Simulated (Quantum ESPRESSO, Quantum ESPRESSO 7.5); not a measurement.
## Bi2Te3 quintuple layer, 1 layer, stepped through the field along the normal

Aim: how the results for Bi2Te3 quintuple layer, 1 layer change with the field along the normal.

Method: plane-wave DFT, PBE, GBRV ultrasoft pseudopotentials (geometry by pw.x at PBE-D3(BJ), GBRV ultrasoft), in Quantum ESPRESSO 7.5.

## 1. The starting structure

The cell holds 5 atoms: 3 Te and 2 Bi. Cell: a = 4.440 Å, b = 4.440 Å, c = 24.200 Å, α = 90.0°, β = 90.0°, γ = 120.0°. It derives from Bi2Te3. Vacuum lies along c.

Set-up: Cell and atoms are relaxed without a field with a D3(BJ) correction and then held. Sawtooth field with dipole correction, 17 Å of vacuum in the starting cell, Fermi-Dirac smearing of 0.002 Ry; bands along a path at each field.

Members -0.05, 0.1, -0.1, 0.2, -0.2, 0.3 and -0.3 took the same steps and show in the table alone.

## 2. Variable-cell relaxation of the reference

What the set-up leaves free in this member is relaxed.

Contents of ref.relax.in:

```
&control
  prefix = 'ref.relax'
  outdir = './out'
  pseudo_dir = './pseudo'
  nstep = 80
  forc_conv_thr = 0.0004
  calculation = 'vc-relax'
  etot_conv_thr = 1e-06
/
&system
  ibrav = 0
  nat = 5
  ntyp = 2
  ecutwfc = 50
  ecutrho = 250
  vdw_corr = 'grimme-d3'
  dftd3_version = 4
  occupations = 'smearing'
  smearing = 'fd'
  degauss = 0.004
/
&electrons
  conv_thr = 1e-09
  mixing_beta = 0.4
  electron_maxstep = 120
  mixing_mode = 'plain'
/
&ions
/
&cell
  cell_dofree = '2Dxy'
  press_conv_thr = 0.3
/
ATOMIC_SPECIES
  Te  127.6000  te_pbe_v1.uspp.F.UPF
  Bi  208.9804  bi_pbe_v1.uspp.F.UPF
CELL_PARAMETERS angstrom
  4.44000000000000 0.00000000000000 0.00000000000000
  -2.22000000000000 3.84515279280291 0.00000000000000
  0.00000000000000 0.00000000000000 24.20000000000000
ATOMIC_POSITIONS crystal
  Te  0.333333333300 0.666666666700 0.351239669421
  Bi  0.666666666700 0.333333333300 0.419421487603
  Te  0.000000000000 0.000000000000 0.500000000000
  Bi  0.333333333300 0.666666666700 0.580578512397
  Te  0.666666666700 0.333333333300 0.648760330579
K_POINTS automatic
  6 6 1 0 0 0
```

Started as:

```
$ OMP_NUM_THREADS=1 mpirun -n 4 pw.x -nk 2 -in ref.relax.in > ref.relax.out
```

Log:

```text
Program PWSCF v.7.5 starts
[citation notice left out]

     Parallel version (MPI & OpenMP), running on       4 processor cores
     Number of MPI processes:                 4
     Threads/MPI process:                     1

     MPI processes distributed on     1 nodes
[...]
Current dimensions of program PWSCF are:
     Max number of different atomic species (ntypx) = 10
     Max number of k-points (npk) =  40000
     Max angular momentum in pseudopotentials (lmaxx) =  4
     Message from routine setup:
     using ibrav=0 with symmetry is DISCOURAGED, use correct ibrav instead

     K-points division:     npool     =       2
     R & G space division:  proc/nbgrp/npool/nimage =       2
     Subspace diagonalization in iterative solution of the eigenvalue problem:
     a serial algorithm will be used

     Parallelization info
     --------------------
     sticks:   dense  smooth     PW     G-vecs:    dense   smooth      PW
     Min         606     477    141                92976    66509   10213
     Max         607     478    142                92991    66542   10220
     Sum        1213     955    283               185967   133051   20433

     Using Slab Decomposition

     bravais-lattice index     =            0
     lattice parameter (alat)  =       8.3904  a.u.
     unit-cell volume          =    2788.1012 (a.u.)^3
     number of atoms/cell      =            5
     number of atomic types    =            2
     number of electrons       =        48.00
     number of Kohn-Sham states=           29
     kinetic-energy cutoff     =      50.0000  Ry
     charge density cutoff     =     250.0000  Ry
     scf convergence threshold =      1.0E-09
     mixing beta               =       0.4000
     number of iterations used =            8  plain     mixing
     energy convergence thresh.=      1.0E-06
     force convergence thresh. =      4.0E-04
     press convergence thresh. =      3.0E-01
     Exchange-correlation= SLA  PW   PBE  PBE
                           (   1   4   3   4   0   0   0)
     nstep                     =           80

     celldm(1)=   8.390384  celldm(2)=   0.000000  celldm(3)=   0.000000
     celldm(4)=   0.000000  celldm(5)=   0.000000  celldm(6)=   0.000000

     crystal axes: (cart. coord. in units of alat)
               a(1) = (   1.000000   0.000000   0.000000 )
               a(2) = (  -0.500000   0.866025   0.000000 )
               a(3) = (   0.000000   0.000000   5.450450 )

     reciprocal axes: (cart. coord. in units 2 pi/alat)
               b(1) = (  1.000000  0.577350 -0.000000 )
               b(2) = (  0.000000  1.154701  0.000000 )
               b(3) = (  0.000000 -0.000000  0.183471 )

     PseudoPot. # 1 for Te read from file:
     ./pseudo/te_pbe_v1.uspp.F.UPF
     Pseudo is Ultrasoft + core correction, Zval =  6.0
     Generated by new atomic code, or converted to UPF format
     Using radial grid of  891 points,  5 beta functions with:
                l(1) =   0
                l(2) =   0
                l(3) =   1
                l(4) =   1
                l(5) =   2
     Q(r) pseudized with  6 coefficients,  rinner =    1.800   1.800   1.800
                                                       1.800   1.800

     PseudoPot. # 2 for Bi read from file:
     ./pseudo/bi_pbe_v1.uspp.F.UPF
     Pseudo is Ultrasoft + core correction, Zval = 15.0
     Generated by new atomic code, or converted to UPF format
     Using radial grid of  899 points,  6 beta functions with:
                l(1) =   0
                l(2) =   0
                l(3) =   1
                l(4) =   1
                l(5) =   2
                l(6) =   2
     Q(r) pseudized with  6 coefficients,  rinner =    1.000   1.000   1.000
                                                       1.000   1.000

     atomic species   valence    mass     pseudopotential
     Te                6.00   127.60000     Te( 1.00)
     Bi               15.00   208.98040     Bi( 1.00)

     12 Sym. Ops., with inversion, found

   Cartesian axes

     site n.     atom                  positions (alat units)
         1        Te     tau(   1) = (  -0.0000000   0.5773503   1.9144144  )
         2        Bi     tau(   2) = (   0.5000000   0.2886751   2.2860360  )
         3        Te     tau(   3) = (   0.0000000   0.0000000   2.7252252  )
         4        Bi     tau(   4) = (  -0.0000000   0.5773503   3.1644144  )
         5        Te     tau(   5) = (   0.5000000   0.2886751   3.5360360  )

     --------------------------------------------
     DFT-D3 Dispersion Correction (3-body terms):
     --------------------------------------------
       Reference C6 values for interpolation:

         atom   Coordination number   C6
         Te         0.000           851.07
         Te         0.981           850.20
         Te         1.964           837.16
         Bi         0.000          1235.06
         Bi         0.982          1188.09
         Bi         1.966          1132.10
         Bi         2.950          1067.76

       Values used:

         atom   Coordination number  R0_AB[au]  C6      C8
         Te         2.839            3.676    837.16  84978.08
         Bi         5.381            3.890   1067.76 147315.96
         Te         4.775            3.676    837.16  84978.05
         Bi         5.381            3.890   1067.76 147315.96
         Te         2.839            3.676    837.16  84978.08

         Molecular C6 ( Ry / a.u.^6 ) =     23149.02

     number of k points=     7  Fermi-Dirac smearing, width (Ry)=  0.0040
                       cart. coord. in units 2pi/alat
        k(    1) = (   0.0000000   0.0000000   0.0000000), wk =   0.0555556
        k(    2) = (   0.0000000   0.1924501   0.0000000), wk =   0.3333333
        k(    3) = (   0.0000000   0.3849002   0.0000000), wk =   0.3333333
        k(    4) = (   0.0000000  -0.5773503   0.0000000), wk =   0.1666667
        k(    5) = (   0.1666667   0.2886751   0.0000000), wk =   0.3333333
        k(    6) = (   0.1666667   0.4811252   0.0000000), wk =   0.6666667
        k(    7) = (   0.3333333   0.5773503   0.0000000), wk =   0.1111111

     Dense  grid:   185967 G-vectors     FFT dimensions: (  45,  45, 240)

     Smooth grid:   133051 G-vectors     FFT dimensions: (  40,  40, 216)

     Estimated max dynamical RAM per process >     233.96 MB

     Estimated total dynamical RAM >     890.44 MB

     Initial potential from superposition of free atoms

     starting charge      45.9993, renormalised to      48.0000

     negative rho (up, down):  8.475E-02 0.000E+00
[...]
DFT-D3 Dispersion         =      -0.12658588 Ry

     convergence has been achieved in   8 iterations

     negative rho (up, down):  8.282E-02 0.000E+00

     Forces acting on atoms (cartesian axes, Ry/au):

     atom    1 type  1   force =     0.00000000    0.00000000   -0.00920061
     atom    2 type  2   force =     0.00000000   -0.00000000   -0.00012547
     atom    3 type  1   force =     0.00000000   -0.00000000    0.00000000
     atom    4 type  2   force =     0.00000000    0.00000000    0.00012547
     atom    5 type  1   force =     0.00000000    0.00000000    0.00920061

     Total force =     0.013013     Total SCF correction =     0.000063

     Computing stress (Cartesian axis) and pressure

     negative rho (up, down):  8.282E-02 0.000E+00
          total   stress  (Ry/bohr**3)                   (kbar)     P=        1.16
  -0.00001075  -0.00000000  -0.00000000           -1.58       -0.00       -0.00
   0.00000000  -0.00001075  -0.00000000            0.00       -1.58       -0.00
   0.00000000   0.00000000   0.00004519            0.00        0.00        6.65

     Energy error            =      3.1E-04 Ry
     Gradient error          =      9.2E-03 Ry/Bohr
     Cell gradient error     =      1.6E+00 kbar

     number of scf cycles    =   3
     number of bfgs steps    =   2

     enthalpy           old  =    -450.2520998587 Ry
     enthalpy           new  =    -450.2524084405 Ry

     CASE: enthalpy          _new < enthalpy          _old

     new trust radius        =       0.0214834161 bohr
     new conv_thr            =       0.0000000002 Ry

     new unit-cell volume =   2782.91040 a.u.^3 (   412.38477 Ang^3 )
     density =      3.22440 g/cm^3

CELL_PARAMETERS (angstrom)
   4.435864918   0.000000000   0.000000000
  -2.217932459   3.841571706   0.000000000
   0.000000000   0.000000000  24.200000000

ATOMIC_POSITIONS (crystal)
Te               0.3333333333        0.6666666667        0.3501720009
Bi               0.6666666667        0.3333333333        0.4195970213
Te              -0.0000000000       -0.0000000000        0.5000000000
Bi               0.3333333333        0.6666666667        0.5804029787
Te               0.6666666667        0.3333333333        0.6498279991

[...]
NEW-OLD atomic charge density approx. for the potential
     New effective cutoffs (rho, wfc):  250.41   50.08

     negative rho (up, down):  8.305E-02 0.000E+00

     total cpu time spent up to now is       84.0 secs

     per-process dynamical memory:   101.9 Mb

[...]
!    total energy              =    -450.25278122 Ry
[...]
Total force =     0.010214     Total SCF correction =     0.000045
[...]
number of bfgs steps    =   3
[...]
new trust radius        =       0.0322251241 bohr
[...]
!    total energy              =    -450.25320246 Ry
[...]
Total force =     0.009599     Total SCF correction =     0.000006
[...]
number of bfgs steps    =   4
[...]
new trust radius        =       0.0483376862 bohr
[...]
!    total energy              =    -450.25364330 Ry
[...]
Total force =     0.013371     Total SCF correction =     0.000057
[...]
number of bfgs steps    =   5
[...]
new trust radius        =       0.0582138365 bohr
[...]
!    total energy              =    -450.25407336 Ry
[...]
Total force =     0.017907     Total SCF correction =     0.000037
[...]
number of bfgs steps    =   6
[...]
new trust radius        =       0.0695346839 bohr
[...]
!    total energy              =    -450.25465194 Ry
[...]
Total force =     0.020075     Total SCF correction =     0.000045
[...]
number of bfgs steps    =   7
[...]
new trust radius        =       0.0764881522 bohr
[...]
!    total energy              =    -450.25540980 Ry
[...]
Total force =     0.016641     Total SCF correction =     0.000088
[...]
number of bfgs steps    =   8
[...]
new trust radius        =       0.0577857015 bohr
[...]
!    total energy              =    -450.25592526 Ry
[...]
Total force =     0.006621     Total SCF correction =     0.000046
[...]
number of bfgs steps    =   9
[...]
new trust radius        =       0.0151509178 bohr
[...]
!    total energy              =    -450.25601141 Ry
[...]
Total force =     0.001358     Total SCF correction =     0.000055
[...]
number of bfgs steps    =  10
[...]
new trust radius        =       0.0121119929 bohr
[...]
!    total energy              =    -450.25601978 Ry
[...]
Total force =     0.000567     Total SCF correction =     0.000009
[...]
number of bfgs steps    =  11
[...]
new trust radius        =       0.0022619354 bohr
[...]
Self-consistent Calculation

     iteration #  1     ecut=    50.00 Ry     beta= 0.40
     Davidson diagonalization with overlap
     ethr =  1.00E-06,  avg # of iterations =  2.0

     Threshold (ethr) on eigenvalues was too large:
     Diagonalizing with lowered threshold

     Davidson diagonalization with overlap
     ethr =  4.87E-09,  avg # of iterations =  5.3

     negative rho (up, down):  8.394E-02 0.000E+00

     total cpu time spent up to now is      353.0 secs

     total energy              =    -450.25601712 Ry
     estimated scf accuracy    <       0.00000723 Ry

[...]
iteration #  9     ecut=    50.00 Ry     beta= 0.40
[...]
negative rho (up, down):  8.395E-02 0.000E+00

[...]
End of self-consistent calculation

          k = 0.0000 0.0000 0.0000 ( 16651 PWs)   bands (ev):

   -22.7255 -22.7255 -22.7243 -22.7243 -22.7168 -22.7154 -22.7126 -22.7126
   -22.7111 -22.7111 -12.7630 -12.2401 -10.5697  -8.7310  -7.5478  -1.8133
    -1.1512  -1.1512  -0.8865  -0.8776  -0.8776  -0.5105  -0.3438  -0.3438
     0.9905   1.5346   1.5346   2.4016   2.5272

          k = 0.0000 0.1962 0.0000 ( 16735 PWs)   bands (ev):

   -22.7274 -22.7259 -22.7222 -22.7211 -22.7155 -22.7141 -22.7134 -22.7128
   -22.7122 -22.7109 -12.5213 -12.0165 -10.4299  -8.8125  -7.9071  -2.7616
    -2.0346  -1.8826  -1.7380  -1.3382  -1.2205  -0.4373  -0.3005  -0.1041
     1.4353   1.8870   1.9809   2.7582   2.9280

          k = 0.0000 0.3925 0.0000 ( 16642 PWs)   bands (ev):

   -22.7323 -22.7302 -22.7185 -22.7184 -22.7166 -22.7162 -22.7099 -22.7093
   -22.7088 -22.7077 -11.8348 -11.4136 -10.1818  -9.2422  -8.7676  -4.0395
    -3.0612  -2.5605  -2.4087  -1.7710  -1.6632  -1.0235  -0.5066  -0.4774
     1.5138   2.1622   2.2890   3.2121   3.5663

          k =-0.0000-0.5887 0.0000 ( 16622 PWs)   bands (ev):

   -22.7352 -22.7326 -22.7199 -22.7183 -22.7176 -22.7157 -22.7068 -22.7067
   -22.7062 -22.7051 -11.0335 -10.9843 -10.3910  -9.7193  -9.2249  -4.5055
    -3.2193  -3.0445  -2.6597  -1.9935  -1.8500  -1.1414  -0.7142  -0.5853
     1.4585   2.1276   2.1751   3.2963   3.7159

          k = 0.1699 0.2943 0.0000 ( 16685 PWs)   bands (ev):

   -22.7291 -22.7276 -22.7199 -22.7196 -22.7160 -22.7156 -22.7126 -22.7122
   -22.7093 -22.7079 -12.0542 -11.5966 -10.2155  -9.0626  -8.5548  -3.4166
    -3.3089  -2.3914  -2.2602  -2.0740  -1.4964  -0.7368  -0.3869  -0.2302
     1.7215   2.1905   2.1911   3.0197   3.8559

          k = 0.1699 0.4906 0.0000 ( 16615 PWs)   bands (ev):

   -22.7315 -22.
[key lines of the parts left out:]
total energy              =    -450.25602075 Ry
the Fermi energy is     0.4977 ev
convergence has been achieved in  11 iterations
```

The job ended after 7.1 min (4 MPI ranks of Arm Neoverse V1, shared host; peak memory 1 GiB; 28 min of CPU time).

Relaxation path:

```tsv
step	energy less that of the first step (eV)	largest force (eV/Å)	volume (Å³)
1	0.0000	0.3348	413.15
2	-0.0047	0.2848	413.03
3	-0.0089	0.2366	412.82
4	-0.0139	0.1726	412.38
5	-0.0197	0.1498	411.58
6	-0.0257	0.2427	410.11
7	-0.0315	0.3075	407.94
8	-0.0394	0.3223	404.77
9	-0.0497	0.2453	400.50
10	-0.0567	0.0909	396.94
11	-0.0579	0.0242	396.95
12	-0.0580	0.0096	397.33
13	-0.0580	0.0084	397.38
14	-0.0579	0.0081	397.38
```

```tsv
cell as run	before	after	change
a (Å)	4.440	4.354	-1.9 %
b (Å)	4.440	4.354	-1.9 %
```

The atoms that moved most (Å, along periodic axes as changes of fractional coordinates times the final cell, across vacuum about the mean position):

```tsv
atom	dx	dy	dz	length
Te5	0.000	0.000	0.184	0.184
Te1	0.000	0.000	-0.184	0.184
Bi2	0.000	0.000	-0.092	0.092
Bi4	0.000	0.000	0.092	0.092
```

The relaxed structure:

```xyz
5
Lattice="4.3544 0.0000 0.0000 -2.1772 3.7710 0.0000 0.0000 0.0000 24.2000" Properties=species:S:1:pos:R:3
Te    0.0000    2.5140    8.3157
Bi    2.1772    1.2570   10.0584
Te    0.0000    0.0000   12.1000
Bi    0.0000    2.5140   14.1416
Te    2.1772    1.2570   15.8843
```

 The last row is no step: it is a fresh SCF in the final cell with a new plane-wave basis, +0 meV from the row before.

Numbers from this step:

| Property | Result |
| --- | --- |
| free energy | -6126.0452 eV |
| Fermi energy | 0.4959 eV |

(Part 1 of 4 ends here.)

[Logs are printed without paths, hosts, clocks, repeated set-up lines and the standing remarks that a program may print on its own settings, such as how far it seeks lower states.]

[Hosts, paths, dates, database ids (printed as entryN), source tags and the programs' standing remarks are cut or masked in the printed files.]

[Maps of the electrostatic potential energy from the unnamed code leave out the sawtooth potential of an applied field or a dipole correction, so their vacuum need not be flat; planar profiles and work functions include it.]
